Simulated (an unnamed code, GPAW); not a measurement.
## STM contrast on a 8-layer slab of Sr(111)

What would a tunnelling microscope show on a 8-layer slab of Sr(111)?

Main program and level: GPAW 26.7.0 and the unnamed code; unnamed-code plane waves; slab in vacuum with a dipole correction, relaxation, in the first sound run; inputs show where later runs differ.

Report form: the programs' logs are mostly left out.

## 1. Starting point

The cell holds 8 atoms: 8 Sr. Cell: a = 4.299 Å, b = 4.299 Å, c = 38.572 Å, α = 90.0°, β = 90.0°, γ = 60.0°. Vacuum lies along c.

## 2. Relaxing the atoms

The atoms are relaxed first, since the surface dipole, and with it the work function, follows the positions of the outer layers. The lowest 4 atoms are held at bulk positions and keep their forces.

Input file input.yaml:

```yaml
crystal:
  lattice:
    - [4.2992092296, 0.0, 0.0]
    - [2.1496046148, 3.723224409, 0.0]
    - [0.0, 0.0, 38.5720274567]
  atoms:
    - { symbol: Sr, position: [0.6666666667, 0.6666666667, 0.1814786637] }
    - { symbol: Sr, position: [0.0, 0.0, 0.2724847598] }
    - { symbol: Sr, position: [0.3333333333, 0.3333333333, 0.3634908559] }
    - { symbol: Sr, position: [0.6666666667, 0.6666666667, 0.454496952] }
    - { symbol: Sr, position: [0.0, 0.0, 0.545503048] }
    - { symbol: Sr, position: [0.3333333333, 0.3333333333, 0.6365091441] }
    - { symbol: Sr, position: [0.6666666667, 0.6666666667, 0.7275152402] }
    - { symbol: Sr, position: [0.0, 0.0, 0.8185213363] }
kpoints:
  mp_grid: { grid: [9, 9, 1] }
hamiltonian:
  xc: pbe
scf:
  occupations: { method: fermi_dirac, width: 0.1 }
efield:
  axis: 3
  dipole_correction: true
  ramp_width: 0.05
relax:
  f_tol: 0.02
  max_steps: 60
  constraints: [{ sites: [0, 1, 2, 3] }]
output:
  write_potential: true
  write_density: true
  volumetric_format: npy
```

Started as:

```
> dft run input.yaml --threads 4 --pin off --max-ram 8192MiB --backend cpu --events-out ev --progress --plain --runs-dir out
```

Elapsed: 21 s, on 4 threads of AMD EPYC 9R14 (Zen 4), shared host; peak memory 1.2 GiB.

Relaxation path:

```
step  energy less that of the first step (eV)  largest force component (eV/Å)
   1                                   0.0000                          0.0770
   2                                  -0.0032                          0.0506
   3                                  -0.0055                          0.0093
```

Forces are held to the 6 operations that the run works with; a distortion that breaks them can't arise in this run.

The atoms that moved most (Å):

```
atom     dx     dy      dz  length
 Sr8  0.000  0.000  -0.216   0.216
 Sr7  0.000  0.000  -0.097   0.097
 Sr6  0.000  0.000  -0.066   0.066
 Sr5  0.000  0.000  -0.032   0.032
```

Final coordinates:

```cif
data_structure
_symmetry_space_group_name_H-M 'P 1'
_symmetry_Int_Tables_number 1
_cell_length_a 4.2992
_cell_length_b 4.2992
_cell_length_c 38.5720
_cell_angle_alpha 90.000
_cell_angle_beta 90.000
_cell_angle_gamma 60.000
_cell_volume 617.42
loop_
_atom_site_label
_atom_site_type_symbol
_atom_site_fract_x
_atom_site_fract_y
_atom_site_fract_z
_atom_site_occupancy
Sr1 Sr 0.66667 0.66667 0.18148 1
Sr2 Sr 0.00000 0.00000 0.27248 1
Sr3 Sr 0.33333 0.33333 0.36349 1
Sr4 Sr 0.66667 0.66667 0.45450 1
Sr5 Sr 0.00000 0.00000 0.54468 1
Sr6 Sr 0.33333 0.33333 0.63480 1
Sr7 Sr 0.66667 0.66667 0.72499 1
Sr8 Sr 0.00000 0.00000 0.81291 1
```

This step gave:

* free energy: -28353.2527 eV
* smearing term TS: 0.3654 eV
* symmetry operations: 6
* upper work function: 2.670 eV
* lower work function: 2.709 eV
* dipole along the normal: 0.003435 e·Å
* dipole field: 0.001007 V/Å
* vacuum level above: 5.580 eV
* vacuum level below: 5.619 eV

Electrostatic potential energy of an electron (with the applied field's), less the Fermi level, planar mean against z:

z (Å), electrostatic potential energy of an electron (with the applied field's), less the Fermi level, planar mean (eV) and a bar from the least value:
```
        0        2.7 ##############################
        1        2.7 ##############################
        2        2.7 ##############################
        3        2.7 ##############################
        4        2.6 ##############################
        5        1.9 #############################
        6       -1.2 #######################
        7      -14.7 
        8       -0.6 ########################
        9        1.5 ############################
       10       -7.1 #############
       11       -7.6 ############
       12        1.4 ############################
       13       -0.5 ########################
       14      -14.5 
       15       -0.8 ########################
       16        1.5 ############################
       17       -6.7 ##############
       18       -8.0 ###########
       19        1.4 ############################
       20       -0.6 ########################
       21      -14.5 
       22       -0.7 ########################
       23        1.4 ############################
       24       -7.7 ############
       25       -7.1 #############
       26        1.4 ############################
       27       -0.9 ########################
       28      -14.4 
       29       -0.4 #########################
       30        1.0 ###########################
       31      -10.4 #######
       32       -5.0 #################
       33        1.3 ############################
       34        2.4 #############################
       35        2.6 ##############################
       36        2.7 ##############################
       37        2.7 ##############################
       38        2.7 ##############################
```

Valence density, planar mean against z:

```
z (Å)  valence density, planar mean (e/Å³)
    1                               1.0e-5
    2                               6.5e-5
    3                               4.1e-4
    4                              0.00243
    5                               0.0113
    6                               0.0740
    7                                0.412
    8                               0.0818
    9                               0.0426
   10                                0.290
   11                                0.300
   12                               0.0429
   13                               0.0779
   14                                0.408
   15                               0.0862
   16                               0.0424
   17                                0.279
   18                                0.311
   19                               0.0441
   20                               0.0805
   21                                0.408
   22                               0.0843
   23                               0.0438
   24                                0.303
   25                                0.288
   26                               0.0430
   27                               0.0897
   28                                0.409
   29                               0.0771
   30                               0.0488
   31                                0.362
   32                                0.217
   33                               0.0184
   34                              0.00433
   35                               7.7e-4
   36                               1.2e-4
   37                               1.9e-5
```

The relaxation lowered the energy of the cell by 0.00552 eV.

## 3. The slab's potential

With the geometry fixed, the planar mean of the potential gives the vacuum level on each side.

This step: GPAW, PAW setups; slab in vacuum (GPAW 26.7.0).

Input file run.py:

```python
import json
import numpy as np
from ase import Atoms
from ase.dft.stm import STM
from gpaw import GPAW, PW

slab = Atoms(
    ['Sr', 'Sr', 'Sr', 'Sr', 'Sr', 'Sr', 'Sr', 'Sr'],
    positions=[
        [4.29921, 2.48215, 7.00000],
        [0.00000, 0.00000, 10.51029],
        [2.14960, 1.24107, 14.02058],
        [4.29921, 2.48215, 17.53087],
        [-0.00000, -0.00000, 21.00924],
        [2.14960, 1.24107, 24.48537],
        [4.29921, 2.48215, 27.96436],
        [-0.00000, -0.00000, 31.35565]],
    cell=[[4.29921, 0.0, 0.0], [2.1496, 3.72322, 0.0], [0.0, 0.0, 38.57203]],
    pbc=[True, True, False])

slab.calc = GPAW(mode=PW(400), xc='PBE', kpts={'size': (9, 9, 1), 'gamma': True},
                 occupations={'name': 'fermi-dirac', 'width': 0.1}, nbands='140%',
                 convergence={'density': 1e-05}, maxiter=200,
                 poissonsolver={'dipolelayer': 'xy'},
                 symmetry={'tolerance': 1e-3}, txt='slab.txt')
result = {}
energy = slab.get_potential_energy()
fermi = slab.calc.get_fermi_level()
v = slab.calc.get_electrostatic_potential().mean((0, 1)) - fermi
n = slab.calc.get_pseudo_density().mean((0, 1))
L = slab.cell[2, 2]
z = np.arange(len(v)) * L / len(v)
low, high = slab.positions[:, 2].min(), slab.positions[:, 2].max()
below, above = np.interp([low - 4.8, high + 4.8], z, v)
slopes = [np.interp(x, z, np.gradient(v, z)) for x in (low - 4.8, high + 4.8)]
eps = np.array([[slab.calc.get_eigenvalues(k, s) for k in range(len(slab.calc.get_ibz_k_points()))]
                for s in range(slab.calc.get_number_of_spins())]) - fermi
top, bottom = eps[eps < 0].max(), eps[eps > 0].min()
dipole = slab.get_dipole_moment()[2]
print(f'energy {energy:.4f} eV, Fermi level {fermi:.4f} eV, dipole {dipole:.5f} e A')
print(f'potential 4.8 A off the faces, from the Fermi level: lower {below:.4f} eV, upper {above:.4f} eV')
print(f'slope of the potential there: lower {slopes[0]:.5f}, upper {slopes[1]:.5f} eV/A')
print(f'nearest levels on the mesh: {top:.4f} and {bottom:.4f} eV')
print('magnetic moment', round(slab.get_magnetic_moment(), 3))
result.update(energy=energy, fermi=fermi, dipole=dipole, below=below, above=above, slopes=slopes, edges=[top, bottom],
              z=z.tolist(), v=v.tolist(), n=n.tolist(), positions=slab.positions.tolist(),
              forces=slab.get_forces(apply_constraint=False).tolist(), moments=slab.get_magnetic_moments().tolist())

# Images need the states of the whole zone, up to time reversal
slab.calc = slab.calc.fixed_density(symmetry={'point_group': False}, txt='states.txt',
                                    convergence={'bands': 'CBM+0.8'})
stm = STM(slab)
result['stm'] = []
for bias in [-0.5, 0.5]:
    height = high + 4.0
    current = stm.get_averaged_current(bias, height)
    x, y, h = stm.scan(bias, current)
    i, f = divmod(height / L * stm.ldos.shape[2], 1)
    I = abs((1 - f) * stm.ldos[:, :, int(i)] + f * stm.ldos[:, :, int(i) + 1])
    print(f'bias {bias} V: mean current at 4.0 A {current:.4e}, corrugation {np.ptp(h):.4f} A')
    result['stm'].append(dict(bias=bias, current=current, h=(h - high).tolist(), I=I.tolist()))
json.dump(result, open('result.json', 'w'))
```

Started as:

```
> OMP_NUM_THREADS=1 OPENBLAS_NUM_THREADS=1 python run.py
```

Numbers from this step:

| Item | Value |
| --- | --- |
| dipole along the normal | 0.003026 e·Å |
| levels nearest the Fermi level on the mesh | -0.002817, 0.02002 eV from the Fermi level |
| upper work function | 2.675 eV |
| corrugation -0.5 | 0.02569 Å |
| corrugation 0.5 | 0.05945 Å |

The electrostatic potential energy of an electron (without an applied field's), less the Fermi level, planar mean oscillates, so the rows of the table below give means over windows of 3.43 Å about each position, cut where the curve ends. Its maxima inside the range that stand out by 2 % of the span (Å: eV): 8.8: 1.67, 12.2: 1.66, 15.9: 1.66, 19.3: 1.63, 22.8: 1.60, 26.3: 1.60, 29.7: 1.47. Its minima: 7.0: -12.8, 10.5: -12.7, 14.0: -12.8, 17.6: -12.7, 21.0: -12.7, 24.5: -12.7, 28.0: -12.7, 31.4: -12.8.

The electrostatic potential energy of an electron (without an applied field's), less the Fermi level, planar mean by z; means over each step:

```
z (Å)  electrostatic potential energy of an electron (without an applied field's), less the Fermi level, planar mean (eV)
 1.72                                                                                                                2.71
 5.15                                                                                                              -0.206
 8.58                                                                                                               -3.26
12.01                                                                                                               -3.26
15.44                                                                                                               -3.29
18.87                                                                                                               -3.41
22.30                                                                                                               -3.45
25.73                                                                                                               -3.41
29.16                                                                                                               -3.64
32.59                                                                                                               -2.68
36.02                                                                                                                2.66
```

Pseudo valence density, planar mean against z:

```
z (Å)  pseudo valence density, planar mean (e/Å³)
    1                                      1.1e-5
    2                                      6.7e-5
    3                                      4.2e-4
    4                                     0.00247
    5                                      0.0115
    6                                      0.0727
    7                                       0.470
    8                                      0.0837
    9                                      0.0426
   10                                       0.259
   11                                       0.269
   12                                      0.0429
   13                                      0.0800
   14                                       0.466
   15                                      0.0844
   16                                      0.0428
   17                                       0.248
   18                                       0.278
   19                                      0.0448
   20                                      0.0827
   21                                       0.481
   22                                      0.0863
   23                                      0.0444
   24                                       0.269
   25                                       0.257
   26                                      0.0435
   27                                      0.0877
   28                                       0.466
   29                                      0.0792
   30                                      0.0488
   31                                       0.345
   32                                       0.195
   33                                      0.0184
   34                                     0.00439
   35                                      7.9e-4
   36                                      1.3e-4
   37                                      2.0e-5
```

Tip height over the top atom over a1 and a2. Sample bias -0.5 V, constant current at the mean current 4.0 Å over the top atom.

Ten even steps from '_' (3.986 Å) to '@' (4.011 Å):
```
________..--==++**##%%%%##**++==--..____
________..--==++**%%%%%%%%%%**++==--..__
________..--==++**%%%%%%%%%%%%**++==--..
::......::--==++**##%%%%@@%%%%##**++==--
------------==++**##%%%%@@@@%%%%##**++==
====------====++**%%%%%%@@@@@@%%%%%%**++
**++++====++++****%%%%%%@@@@@@@@%%%%%%**
******************##%%%%@@@@@@@@@@%%%%##
########****########%%%%%%%%%%%%%%%%%%%%
######################%%%%%%%%%%%%%%%%%%
##########################%%%%####%%%%##
**########%%%%%%########****************
****######%%%%%%%%######****++++++++++++
==++**######%%%%%%######**++============
--==++****####%%%%####****++==----------
::----==****##########****==----::......
__..----==**############**==----..______
____..----++**##########**++----..______
______..--==++**########**++==--..______
________::--==****######****==--::______
```
Columns: a1 from 0 to 0.95; rows upwards: a2 from 0 to 0.95.

Local density of states summed over the bias window over a1 and a2. Sample bias -0.5 V, constant height 4.0 Å over the top atom.

Values in units of 1e-5 arbitrary, 12 rows by 16 columns, each cell a mean:
```
4.0 4.0 4.0 4.0 4.1 4.1 4.1 4.1 4.1 4.1 4.1 4.1 4.1 4.0 4.0 4.0
4.0 4.0 4.0 4.0 4.1 4.1 4.1 4.1 4.1 4.2 4.2 4.1 4.1 4.1 4.1 4.0
4.0 4.0 4.0 4.0 4.1 4.1 4.1 4.1 4.2 4.2 4.2 4.2 4.1 4.1 4.1 4.1
4.1 4.1 4.1 4.1 4.1 4.1 4.1 4.1 4.2 4.2 4.2 4.2 4.2 4.2 4.1 4.1
4.1 4.1 4.1 4.1 4.1 4.1 4.1 4.1 4.1 4.2 4.2 4.2 4.2 4.2 4.1 4.1
4.1 4.1 4.1 4.1 4.1 4.1 4.1 4.1 4.1 4.1 4.2 4.2 4.2 4.2 4.1 4.1
4.1 4.1 4.1 4.1 4.1 4.1 4.1 4.1 4.1 4.1 4.1 4.1 4.1 4.1 4.1 4.1
4.1 4.1 4.1 4.1 4.1 4.1 4.1 4.1 4.1 4.1 4.1 4.1 4.1 4.1 4.1 4.1
4.1 4.1 4.1 4.1 4.1 4.1 4.1 4.1 4.1 4.1 4.1 4.1 4.1 4.1 4.1 4.1
4.0 4.0 4.1 4.1 4.1 4.1 4.1 4.1 4.1 4.1 4.1 4.1 4.0 4.0 4.0 4.0
4.0 4.0 4.0 4.1 4.1 4.1 4.1 4.1 4.1 4.1 4.1 4.1 4.0 4.0 4.0 4.0
4.0 4.0 4.0 4.0 4.1 4.1 4.1 4.1 4.1 4.1 4.1 4.1 4.0 4.0 4.0 4.0
```
Columns: a1 from 0 to 0.95; rows upwards: a2 from 0 to 0.95.

Tip height over the top atom over a1 and a2. Sample bias 0.5 V, constant current at the mean current 4.0 Å over the top atom.

Values in Å, 12 rows by 16 columns, each cell a mean:
```
3.981 3.981 3.984 3.989 3.995 4.002 4.008 4.014 4.017 4.017 4.014 4.009 4.001 3.995 3.989 3.984
3.985 3.983 3.984 3.989 3.996 4.003 4.012 4.020 4.026 4.028 4.026 4.022 4.014 4.005 3.997 3.991
3.991 3.987 3.987 3.989 3.995 4.003 4.013 4.022 4.030 4.034 4.035 4.033 4.025 4.017 4.008 3.998
3.998 3.992 3.989 3.989 3.993 3.999 4.008 4.019 4.029 4.035 4.039 4.039 4.034 4.028 4.018 4.008
4.003 3.996 3.991 3.989 3.991 3.995 4.002 4.011 4.022 4.030 4.035 4.037 4.036 4.031 4.023 4.014
4.006 3.999 3.993 3.990 3.989 3.991 3.996 4.002 4.012 4.020 4.027 4.030 4.031 4.029 4.024 4.016
4.005 3.999 3.994 3.989 3.987 3.987 3.989 3.994 4.000 4.006 4.012 4.018 4.020 4.020 4.017 4.012
4.000 3.997 3.993 3.989 3.986 3.986 3.986 3.988 3.993 3.996 4.000 4.004 4.007 4.008 4.007 4.005
3.995 3.993 3.991 3.989 3.987 3.986 3.986 3.987 3.989 3.990 3.992 3.995 3.996 3.997 3.997 3.996
3.987 3.988 3.989 3.989 3.989 3.990 3.990 3.990 3.990 3.990 3.989 3.989 3.988 3.988 3.988 3.988
3.983 3.984 3.987 3.989 3.992 3.994 3.996 3.996 3.996 3.994 3.992 3.990 3.988 3.985 3.983 3.982
3.981 3.982 3.984 3.988 3.994 3.998 4.001 4.004 4.005 4.003 4.000 3.997 3.991 3.986 3.983 3.981
```
Columns: a1 from 0 to 0.95; rows upwards: a2 from 0 to 0.95.

Local density of states summed over the bias window over a1 and a2. Sample bias 0.5 V, constant height 4.0 Å over the top atom.

Ten even steps from '_' (4.28 × 1e-4 arbitrary) to '@' (4.64 × 1e-4 arbitrary):
```
________..::--==++++++++++++==--::..____
________..::--==++****##****++==--::..__
________..::--==**####%%%%####**==--::..
....__....::--==**##%%%%%%%%%%##**==--::
::........::--==**##%%@@@@@@@@%%##**==--
--::......::--==++##%%@@@@@@@@@@%%##++==
--::........::--++**##%%@@@@@@@@%%##**++
==--::......::--==++**%%%%@@@@@@%%%%**++
==--::........::--==++##%%%%@@@@%%%%##++
==--::::......::::--==++**##%%%%%%##**++
==--::::........::::--==++**########**++
==--::::....__....::::--==++++******++++
----::::....____....::::----============
--::::......______......::::------------
::::........................::::::::::::
........................................
__............::::::::............______
______......::::::::::::::......________
______....::::------------::::....______
________..::----==========----::..______
```
Columns: a1 from 0 to 0.95; rows upwards: a2 from 0 to 0.95.

Force by atom:

```
atom  x (eV/Å)  y (eV/Å)  z (eV/Å)    size
 Sr1    0.0000    0.0000    0.0702  0.0702
 Sr2    0.0000    0.0000   -0.0516  0.0516
 Sr3    0.0000    0.0000   -0.0022  0.0022
 Sr4    0.0000    0.0000   -0.0231  0.0231
 Sr5    0.0000    0.0000   -0.0011  0.0011
 Sr6    0.0000    0.0000    0.0037  0.0037
 Sr7    0.0000    0.0000   -0.0106  0.0106
 Sr8    0.0000    0.0000    0.0148  0.0148
```

The potential is flat to 0.009 eV/Å where it is read, so the vacuum is wide enough. The geometry is the other program's minimum; here the largest force on a free atom is 0.015 eV/Å.

(Part 1 of 2 ends here.)

[Logs are printed without paths, hosts, clocks, repeated set-up lines and the standing remarks that a program may print on its own settings, such as how far it seeks lower states.]

[Hosts, paths, dates, database ids (printed as entryN), source tags and the programs' standing remarks are cut or masked in the printed files.]
